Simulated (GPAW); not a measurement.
**A Rh chain with one N atom in line: relaxation, then transmission at several levels**

Aim: the conductance of a Rh chain with one N atom in line after relaxation, and whether geometry, basis or functional moves it most.

Method: GPAW LCAO, PAW setups; relaxation of the junction within the symmetry of its start, lead ends held, in the first sound run; inputs show where later runs differ, in GPAW 26.7.0.

## Step 1: The starting structure

The cell holds 17 atoms: 16 Rh and 1 N. Cell: a = 9.000 Å, b = 9.000 Å, c = 37.983 Å, α = 90.0°, β = 90.0°, γ = 90.0°. Regions: left lead, 8 atoms (8 Rh); channel, 1 atom (1 N); right lead, 8 atoms (8 Rh). Vacuum lies along a and b. The structure is stacked along c, and the current runs across the ab planes.

## Step 2: Relaxing the atoms

Transmission follows bond lengths closely, so the atoms between the held lead ends are relaxed first, within whatever symmetry the start has.

run.py reads:

```python
import json
from ase import Atoms
from ase.constraints import FixAtoms
from ase.optimize import BFGS
from gpaw import GPAW, FermiDirac

device = Atoms(
    ['Rh', 'Rh', 'Rh', 'Rh', 'Rh', 'Rh', 'Rh', 'Rh', 'N', 'Rh', 'Rh', 'Rh', 'Rh', 'Rh', 'Rh', 'Rh', 'Rh'],
    positions=[
        [4.50000, 4.50000, 1.15000],
        [4.50000, 4.50000, 3.45000],
        [4.50000, 4.50000, 5.75000],
        [4.50000, 4.50000, 8.05000],
        [4.50000, 4.50000, 10.35000],
        [4.50000, 4.50000, 12.65000],
        [4.50000, 4.50000, 14.95000],
        [4.50000, 4.50000, 17.25000],
        [4.50000, 4.50000, 18.99160],
        [4.50000, 4.50000, 20.73320],
        [4.50000, 4.50000, 23.03320],
        [4.50000, 4.50000, 25.33320],
        [4.50000, 4.50000, 27.63320],
        [4.50000, 4.50000, 29.93320],
        [4.50000, 4.50000, 32.23320],
        [4.50000, 4.50000, 34.53320],
        [4.50000, 4.50000, 36.83320]],
    cell=[[9.0, 0.0, 0.0], [0.0, 9.0, 0.0], [0.0, 0.0, 37.9832]],
    pbc=True)

device.set_constraint(FixAtoms([0, 1, 2, 3, 4, 5, 6, 10, 11, 12, 13, 14, 15, 16]))
device.calc = GPAW(mode='lcao', basis='dzp', xc='PBE', h=0.18,
                   kpts={'size': (1, 1, 2), 'gamma': True},
                   symmetry={'tolerance': 1e-3, 'extra_ids': [1, 1, 1, 1, 1, 1, 1, 0, 0, 0, 1, 1, 1, 1, 1, 1, 1]},
                   occupations=FermiDirac(0.1), maxiter=250,
                   mixer=dict(beta=0.1, nmaxold=8, weight=100.0),
                   convergence=dict(density=0.0001), txt='relax.txt')
path = []
opt = BFGS(device, maxstep=0.15)
opt.attach(lambda: path.append((device.get_potential_energy(), device.positions.tolist(), device.get_forces().tolist())))
relaxed = bool(opt.run(fmax=0.05, steps=50))
json.dump(dict(relaxed=relaxed, path=path, positions=device.positions.tolist(), moments=device.get_magnetic_moments().tolist(),
               forces=device.get_forces(apply_constraint=False).tolist()), open('result.json', 'w'))
```

Started as:

```
OMP_NUM_THREADS=1 OPENBLAS_NUM_THREADS=1 python run.py
```

What it wrote:

```text
Step          Energy          fmax
BFGS:    0      -61.992517        0.257092
BFGS:    1      -61.994034        0.162390
BFGS:    2      -61.994776        0.044864
```

Elapsed: 8.2 min, on 1 thread of Arm Neoverse V1, shared host; peak memory 2 GiB.

Relaxation path:

| step | energy less that of the first step (eV) | largest force (eV/Å) |
| --- | --- | --- |
| 1 | 0.0000 | 0.2571 |
| 2 | -0.0013 | 0.1624 |
| 3 | -0.0022 | 0.0449 |

The relaxation lowered the energy of the cell by 0.00219 eV (energies extrapolated to zero smearing; the optimiser's log prints free energies). The largest force left on a free atom is 0.045 eV/Å.

## Step 3: GPAW, dzp

Localised orbitals split the wire into layers that couple to their neighbours alone, which is what the Green's function method needs; double zeta with polarisation is the usual level for numbers.

This step: GPAW LCAO, PAW setups; Landauer transmission from Green's functions with principal layers (ASE), zero bias (GPAW 26.7.0).

run.py reads:

```python
import json
import numpy as np
from ase import Atoms
from ase.transport.calculators import TransportCalculator
from gpaw import GPAW, FermiDirac
from gpaw.lcao.tools import get_lcao_hamiltonian
from scipy.linalg import eigh

# The junction with lead layers at both ends, along the third cell vector
device = Atoms(
    ['Rh', 'Rh', 'Rh', 'Rh', 'Rh', 'Rh', 'Rh', 'Rh', 'N', 'Rh', 'Rh', 'Rh', 'Rh', 'Rh', 'Rh', 'Rh', 'Rh'],
    positions=[
        [4.50000, 4.50000, 1.15000],
        [4.50000, 4.50000, 3.45000],
        [4.50000, 4.50000, 5.75000],
        [4.50000, 4.50000, 8.05000],
        [4.50000, 4.50000, 10.35000],
        [4.50000, 4.50000, 12.65000],
        [4.50000, 4.50000, 14.95000],
        [4.50000, 4.50000, 17.25997],
        [4.50000, 4.50000, 18.99160],
        [4.50000, 4.50000, 20.72323],
        [4.50000, 4.50000, 23.03320],
        [4.50000, 4.50000, 25.33320],
        [4.50000, 4.50000, 27.63320],
        [4.50000, 4.50000, 29.93320],
        [4.50000, 4.50000, 32.23320],
        [4.50000, 4.50000, 34.53320],
        [4.50000, 4.50000, 36.83320]],
    cell=[[9.0, 0.0, 0.0], [0.0, 9.0, 0.0], [0.0, 0.0, 37.9832]],
    pbc=True)

# One principal layer of the lead: the first 5 atoms of the device
lead = Atoms(
    ['Rh', 'Rh', 'Rh', 'Rh', 'Rh'],
    positions=[
        [4.50000, 4.50000, 1.15000],
        [4.50000, 4.50000, 3.45000],
        [4.50000, 4.50000, 5.75000],
        [4.50000, 4.50000, 8.05000],
        [4.50000, 4.50000, 10.35000]],
    cell=[[9.0, 0.0, 0.0], [0.0, 9.0, 0.0], [0.0, 0.0, 11.5]],
    pbc=True)

settings = dict(mode='lcao', basis='dzp', xc='PBE', h=0.18,
                occupations=FermiDirac(0.1), maxiter=250,
                mixer=dict(beta=0.1, nmaxold=8, weight=100.0),
                convergence=dict(density=0.0001))
energies = np.arange(-2, 2 + 1e-9, 0.025)
eta = 0.0001
n1, n2 = 1, 1
# k and -k transmit alike, so half of the mesh across the current serves
mesh = [(i, j) for i in range(n1) for j in range(n2) if (i, j) <= (-i % n1, -j % n2)]
weights = np.array([1 if (i, j) == (-i % n1, -j % n2) else 2 for i, j in mesh]) / (n1 * n2)

# [... helper functions left out ...]
fermi_lead = ground_state(lead, (1, 1, 10), 'lead.txt')
fermi_device = ground_state(device, (1, 1, 2), 'device.txt')
# [... loop over the mesh left out, but for ...]
        # Shift the lead onto the potential of the device's first layer
        shift = ((H[:, 0, 0] - H0[:, 0, 0]) / S0[0, 0]).real.mean()
# [...]
kT = 8.617333e-5 * 300
bias = [0.1, 0.2, 0.5, 1.0, 1.5, 2.0]
# [... integrals and printing left out ...]
```

What it wrote:

```text
basis functions: device 445, principal layer 135
Fermi level: lead -3.7261 eV, device -3.7348 eV; lead shifted by -0.0033 eV
largest coupling past the next layer 2.07e-04 eV, largest misfit of the first layer 0.158 eV
  E-E_F (eV)   T (one spin)  [channel counts left out]
    -2.000    2.6390e+00
    -1.975    2.6448e+00
    -1.950    2.6509e+00
    -1.925    2.6571e+00
    -1.900    2.6635e+00
    -1.875    2.6700e+00
    -1.850    2.6766e+00
    -1.825    2.6833e+00
    -1.800    2.6901e+00
    -1.775    2.6970e+00
    -1.750    2.7039e+00
    -1.725    2.7109e+00
    -1.700    2.7179e+00
    -1.675    2.7250e+00
    -1.650    2.7322e+00
    -1.625    2.7394e+00
[...]
1.825    6.6321e-01
     1.850    6.4895e-01
     1.875    6.3539e-01
     1.900    6.2251e-01
     1.925    6.1028e-01
     1.950    5.9866e-01
     1.975    5.8762e-01
     2.000    5.7714e-01
conductance at 300 K: 2.8713 G0 a cell; thermopower 0.7746 uV/K
current from the zero-bias T(E) at 0.1 V: 22.248 uA
current from the zero-bias T(E) at 0.2 V: 44.498 uA
current from the zero-bias T(E) at 0.5 V: 110.88 uA
current from the zero-bias T(E) at 1.0 V: 218.54 uA
current from the zero-bias T(E) at 1.5 V: 319.72 uA
current from the zero-bias T(E) at 2.0 V: 405.52 uA
```

Run time: 7.1 min. Hardware: 1 thread; peak memory 2.3 GiB.

Numbers from this step:

| Property | Result |
| --- | --- |
| conductance | 2.871 G₀ |
| largest coupling past the next principal layer | 2.07e-4 eV |
| largest misfit of the first principal layer | 0.1582 eV |
| shift that aligns the lead | -0.003306 eV |
| basis functions of the junction | 445 |
| basis functions of a principal layer | 135 |
| transmission at the Fermi level (one spin) | 2.871 |

One spin. Transmission, zone mean against energy, zero at the Fermi level:

| energy (eV) | transmission, zone mean |
| --- | --- |
| -2.000 | 2.64 |
| -1.800 | 2.69 |
| -1.600 | 2.75 |
| -1.400 | 2.81 |
| -1.200 | 2.88 |
| -1.000 | 2.92 |
| -0.950 | 3.13 |
| -0.800 | 2.96 |
| -0.600 | 2.93 |
| -0.400 | 2.91 |
| -0.200 | 2.91 |
| 0.000 | 2.87 |
| 0.200 | 2.79 |
| 0.400 | 2.63 |
| 0.600 | 2.36 |
| 0.800 | 1.86 |
| 1.000 | 1.00 |
| 1.200 | 0.940 |
| 1.325 | 0.998 |
| 1.400 | 0.976 |
| 1.600 | 0.824 |
| 1.800 | 0.678 |
| 2.000 | 0.577 |

Not self-consistent under bias; the bias window is split evenly. The current through one cell, from the zero-bias transmission by bias:

| bias (V) | current through one cell, from the zero-bias transmission (μA) |
| --- | --- |
| 0.100 | 22.2 |
| 0.200 | 44.5 |
| 0.500 | 111 |
| 1.000 | 219 |
| 1.500 | 320 |
| 2.000 | 406 |

Table of transmission of the three most open eigenchannels by energy, zero at the Fermi level:

| energy (eV) | channel 1 | channel 2 | channel 3 |
| --- | --- | --- | --- |
| -2.000 | 0.998 | 0.998 | 0.643 |
| -1.900 | 0.998 | 0.998 | 0.667 |
| -1.800 | 0.998 | 0.998 | 0.694 |
| -1.700 | 0.996 | 0.996 | 0.725 |
| -1.600 | 0.993 | 0.993 | 0.761 |
| -1.500 | 0.988 | 0.988 | 0.801 |
| -1.400 | 0.982 | 0.982 | 0.845 |
| -1.300 | 0.975 | 0.975 | 0.892 |
| -1.200 | 0.969 | 0.969 | 0.938 |
| -1.100 | 0.978 | 0.962 | 0.962 |
| -1.000 | 0.999 | 0.957 | 0.957 |
| -0.900 | 0.965 | 0.953 | 0.953 |
| -0.800 | 0.964 | 0.950 | 0.950 |
| -0.700 | 0.967 | 0.948 | 0.948 |
| -0.600 | 0.966 | 0.948 | 0.948 |
| -0.500 | 0.964 | 0.950 | 0.950 |
| -0.400 | 0.963 | 0.951 | 0.951 |
| -0.300 | 0.965 | 0.952 | 0.952 |
| -0.200 | 0.969 | 0.951 | 0.951 |
| -0.100 | 0.975 | 0.946 | 0.946 |
| 0.000 | 0.980 | 0.936 | 0.936 |
| 0.100 | 0.983 | 0.920 | 0.920 |
| 0.200 | 0.985 | 0.895 | 0.895 |
| 0.300 | 0.984 | 0.862 | 0.862 |
| 0.400 | 0.979 | 0.820 | 0.820 |
| 0.500 | 0.966 | 0.768 | 0.768 |
| 0.600 | 0.940 | 0.706 | 0.706 |
| 0.700 | 0.893 | 0.629 | 0.629 |
| 0.800 | 0.799 | 0.527 | 0.527 |
| 0.900 | 0.434 | 0.387 | 0.387 |
| 1.000 | 0.621 | 0.190 | 0.190 |
| 1.100 | 0.800 | 5.0e-6 | 1.5e-8 |
| 1.200 | 0.940 | 5.1e-6 | 1.9e-10 |
| 1.300 | 0.997 | 5.1e-6 | 2.7e-11 |
| 1.400 | 0.976 | 5.1e-6 | 1.9e-11 |
| 1.500 | 0.906 | 5.2e-6 | 1.9e-11 |
| 1.600 | 0.824 | 5.2e-6 | 1.7e-10 |
| 1.700 | 0.746 | 5.2e-6 | 1.9e-11 |
| 1.800 | 0.678 | 5.3e-6 | 1.9e-11 |
| 1.900 | 0.623 | 5.3e-6 | 1.9e-11 |
| 2.000 | 0.577 | 5.3e-6 | 1.9e-11 |

Couplings past the next layer reach 2.1e-4 eV, small enough to drop; the matrix elements of the cell's first layer differ from the bulk lead's by up to 0.16 eV. That layer keeps its own values in the calculation, and only beyond it is the lead taken as perfect. The Fermi levels of lead and junction count from different zeros of potential, one for each periodic cell; with both set to zero, the small remaining shift is what aligns them. By hand: G = 2.871 × 77.48 μS = 222 μS, a resistance of 4.49 kΩ; at 0.1 V a linear junction would pass 22.2 μA, and the integral over the bias window gives 22.2 μA.

## Step 4: GPAW, szp: basis = "szp(dzp)"

The second zeta is dropped, the polarisation orbitals stay.

run.py: that of step 3 with these lines changed.

```diff
@@ -44,3 +44,3 @@
 
-settings = dict(mode='lcao', basis='dzp', xc='PBE', h=0.18,
+settings = dict(mode='lcao', basis='szp(dzp)', xc='PBE', h=0.18,
                 occupations=FermiDirac(0.1), maxiter=250,
```

What it wrote:

```text
basis functions: device 249, principal layer 75
Fermi level: lead -3.6284 eV, device -3.6599 eV; lead shifted by -0.0036 eV
largest coupling past the next layer 2.08e-04 eV, largest misfit of the first layer 0.163 eV
  E-E_F (eV)   T (one spin)  [channel counts left out]
    -2.000    2.6475e+00
    -1.975    2.6531e+00
    -1.950    2.6587e+00
    -1.925    2.6644e+00
    -1.900    2.6702e+00
    -1.875    2.6760e+00
    -1.850    2.6819e+00
    -1.825    2.6879e+00
    -1.800    2.6938e+00
    -1.775    2.6999e+00
    -1.750    2.7059e+00
    -1.725    2.7120e+00
    -1.700    2.7182e+00
    -1.675    2.7244e+00
    -1.650    2.7307e+00
    -1.625    2.7371e+00
[...]
1.825    5.9885e-01
     1.850    5.8507e-01
     1.875    5.7206e-01
     1.900    5.5977e-01
     1.925    5.4816e-01
     1.950    5.3718e-01
     1.975    5.2681e-01
     2.000    5.1700e-01
conductance at 300 K: 2.85 G0 a cell; thermopower 0.6489 uV/K
current from the zero-bias T(E) at 0.1 V: 22.082 uA
current from the zero-bias T(E) at 0.2 V: 44.158 uA
current from the zero-bias T(E) at 0.5 V: 109.93 uA
current from the zero-bias T(E) at 1.0 V: 216.26 uA
current from the zero-bias T(E) at 1.5 V: 315.59 uA
current from the zero-bias T(E) at 2.0 V: 398.86 uA
```

The job ended after 4.6 min (1 thread; peak memory 2.2 GiB).

Numbers from this step:

```yaml
conductance: 2.850 G₀
largest_coupling_past_the_next_principal_layer: 2.08e-4 eV
largest_misfit_of_the_first_principal_layer: 0.1625 eV
shift_that_aligns_the_lead: -0.003565 eV
basis_functions_of_the_junction: 249
basis_functions_of_a_principal_layer: 75
transmission_at_the_fermi_level_one_spin: 2.850
```

One spin. Table of transmission, zone mean by energy, zero at the Fermi level:

| energy (eV) | transmission, zone mean |
| --- | --- |
| -2.000 | 2.65 |
| -1.900 | 2.67 |
| -1.800 | 2.69 |
| -1.700 | 2.72 |
| -1.600 | 2.74 |
| -1.500 | 2.77 |
| -1.400 | 2.80 |
| -1.300 | 2.83 |
| -1.200 | 2.86 |
| -1.100 | 2.88 |
| -1.000 | 2.89 |
| -0.900 | 2.89 |
| -0.825 | 2.94 |
| -0.800 | 2.93 |
| -0.700 | 2.88 |
| -0.600 | 2.87 |
| -0.500 | 2.87 |
| -0.400 | 2.86 |
| -0.300 | 2.86 |
| -0.200 | 2.87 |
| -0.100 | 2.88 |
| 0.000 | 2.85 |
| 0.100 | 2.82 |
| 0.200 | 2.78 |
| 0.300 | 2.71 |
| 0.400 | 2.61 |
| 0.500 | 2.49 |
| 0.600 | 2.33 |
| 0.700 | 2.11 |
| 0.800 | 1.77 |
| 0.900 | 1.19 |
| 1.000 | 0.963 |
| 1.100 | 0.832 |
| 1.200 | 0.965 |
| 1.275 | 0.998 |
| 1.300 | 0.997 |
| 1.400 | 0.945 |
| 1.500 | 0.855 |
| 1.600 | 0.762 |
| 1.700 | 0.680 |
| 1.800 | 0.613 |
| 1.900 | 0.560 |
| 2.000 | 0.517 |

Not self-consistent under bias; the bias window is split evenly. Current through one cell, from the zero-bias transmission against bias:

| bias (V) | current through one cell, from the zero-bias transmission (μA) |
| --- | --- |
| 0.100 | 22.1 |
| 0.200 | 44.2 |
| 0.500 | 110 |
| 1.000 | 216 |
| 1.500 | 316 |
| 2.000 | 399 |

Table of transmission of the three most open eigenchannels by energy, zero at the Fermi level:

| energy (eV) | channel 1 | channel 2 | channel 3 |
| --- | --- | --- | --- |
| -2.000 | 0.997 | 0.997 | 0.654 |
| -1.900 | 0.995 | 0.995 | 0.679 |
| -1.800 | 0.992 | 0.992 | 0.709 |
| -1.700 | 0.988 | 0.988 | 0.742 |
| -1.600 | 0.982 | 0.982 | 0.780 |
| -1.500 | 0.975 | 0.975 | 0.821 |
| -1.400 | 0.967 | 0.967 | 0.865 |
| -1.300 | 0.960 | 0.960 | 0.910 |
| -1.200 | 0.953 | 0.953 | 0.952 |
| -1.100 | 0.986 | 0.947 | 0.947 |
| -1.000 | 0.998 | 0.942 | 0.942 |
| -0.900 | 0.954 | 0.938 | 0.938 |
| -0.800 | 0.947 | 0.936 | 0.936 |
| -0.700 | 0.944 | 0.936 | 0.936 |
| -0.600 | 0.942 | 0.938 | 0.938 |
| -0.500 | 0.941 | 0.941 | 0.939 |
| -0.400 | 0.945 | 0.945 | 0.937 |
| -0.300 | 0.948 | 0.948 | 0.941 |
| -0.200 | 0.948 | 0.948 | 0.948 |
| -0.100 | 0.957 | 0.945 | 0.945 |
| 0.000 | 0.966 | 0.936 | 0.936 |
| 0.100 | 0.973 | 0.919 | 0.919 |
| 0.200 | 0.977 | 0.895 | 0.895 |
| 0.300 | 0.976 | 0.861 | 0.861 |
| 0.400 | 0.967 | 0.817 | 0.817 |
| 0.500 | 0.949 | 0.765 | 0.765 |
| 0.600 | 0.915 | 0.702 | 0.702 |
| 0.700 | 0.855 | 0.623 | 0.623 |
| 0.800 | 0.732 | 0.518 | 0.518 |
| 0.900 | 0.452 | 0.371 | 0.371 |
| 1.000 | 0.642 | 0.161 | 0.161 |
| 1.100 | 0.832 | 3.3e-7 | 5.5e-9 |
| 1.200 | 0.965 | 3.3e-7 | 1.3e-10 |
| 1.300 | 0.997 | 3.3e-7 | 2.3e-11 |
| 1.400 | 0.945 | 3.4e-7 | 1.2e-11 |
| 1.500 | 0.855 | 3.4e-7 | 3.3e-11 |
| 1.600 | 0.762 | 3.4e-7 | 8.8e-12 |
| 1.700 | 0.680 | 3.4e-7 | 0 |
| 1.800 | 0.613 | 3.5e-7 | 0 |
| 1.900 | 0.560 | 3.5e-7 | 0 |
| 2.000 | 0.517 | 3.5e-7 | 0 |

The conductance, 2.85 G₀, lies 0.7 % below that of the dzp run.

## Step 5: Minimal basis

The minimal basis is the cheapest rung: no second zeta and no polarisation.

run.py: that of step 4 with these lines changed.

```diff
@@ -44,3 +44,3 @@
 
-settings = dict(mode='lcao', basis='szp(dzp)', xc='PBE', h=0.18,
+settings = dict(mode='lcao', basis='sz(dzp)', xc='PBE', h=0.18,
                 occupations=FermiDirac(0.1), maxiter=250,
```

What it wrote:

```text
basis functions: device 196, principal layer 60
Fermi level: lead -3.6411 eV, device -3.6763 eV; lead shifted by -0.0020 eV
largest coupling past the next layer 2.07e-04 eV, largest misfit of the first layer 0.099 eV
  E-E_F (eV)   T (one spin)  [channel counts left out]
    -2.000    2.6326e+00
    -1.975    2.6383e+00
    -1.950    2.6441e+00
[...]
1.975    5.2793e-01
     2.000    5.1999e-01
conductance at 300 K: 2.8738 G0 a cell; thermopower 0.6487 uV/K
current from the zero-bias T(E) at 0.1 V: 22.265 uA
current from the zero-bias T(E) at 0.2 V: 44.52 uA
current from the zero-bias T(E) at 0.5 V: 110.86 uA
current from the zero-bias T(E) at 1.0 V: 218.21 uA
current from the zero-bias T(E) at 1.5 V: 318.26 uA
current from the zero-bias T(E) at 2.0 V: 401.94 uA
```

Run time: 3.1 min. Hardware: 1 thread; peak memory 2.1 GiB.

Numbers from this step:

```yaml
conductance: 2.874 G₀
largest_coupling_past_the_next_principal_layer: 2.07e-4 eV
largest_misfit_of_the_first_principal_layer: 0.09900 eV
shift_that_aligns_the_lead: -0.002049 eV
basis_functions_of_the_junction: 196
basis_functions_of_a_principal_layer: 60
transmission_at_the_fermi_level_one_spin: 2.874
```

One spin. Transmission, zone mean against energy, zero at the Fermi level:

energy (eV), transmission, zone mean and a bar from the least value:
```
   -2.000       2.63 ##########################
   -1.900       2.66 ##########################
   -1.800       2.68 ###########################
   -1.700       2.71 ###########################
   -1.600       2.74 ###########################
   -1.500       2.77 ############################
   -1.400       2.80 ############################
   -1.300       2.84 #############################
   -1.200       2.87 #############################
   -1.100       2.90 #############################
   -1.000       2.90 #############################
   -0.900       2.91 ##############################
   -0.825       2.94 ##############################
   -0.800       2.94 ##############################
   -0.700       2.91 ##############################
   -0.600       2.90 #############################
   -0.500       2.89 #############################
   -0.400       2.89 #############################
   -0.300       2.89 #############################
   -0.200       2.90 #############################
   -0.100       2.90 #############################
    0.000       2.87 #############################
    0.100       2.85 #############################
    0.200       2.80 ############################
    0.300       2.73 ###########################
    0.400       2.63 ##########################
    0.500       2.51 #########################
    0.600       2.34 #######################
    0.700       2.11 ####################
    0.800       1.73 ###############
    0.900       1.23 #########
    1.000       1.03 ######
    1.100       0.92 #####
    1.200       1.00 ######
    1.300       0.97 ######
    1.400       0.89 #####
    1.500       0.80 ###
    1.600       0.72 ##
    1.700       0.65 ##
    1.800       0.60 #
    1.900       0.55 
    2.000       0.52
```

The conductance equals that of the dzp run to 0.2 %.

(Part 1 of 2 ends here.)

[Logs are printed without paths, hosts, clocks, repeated set-up lines and the standing remarks that a program may print on its own settings, such as how far it seeks lower states.]

[Hosts, paths, dates, database ids (printed as entryN), source tags and the programs' standing remarks are cut or masked in the printed files.]
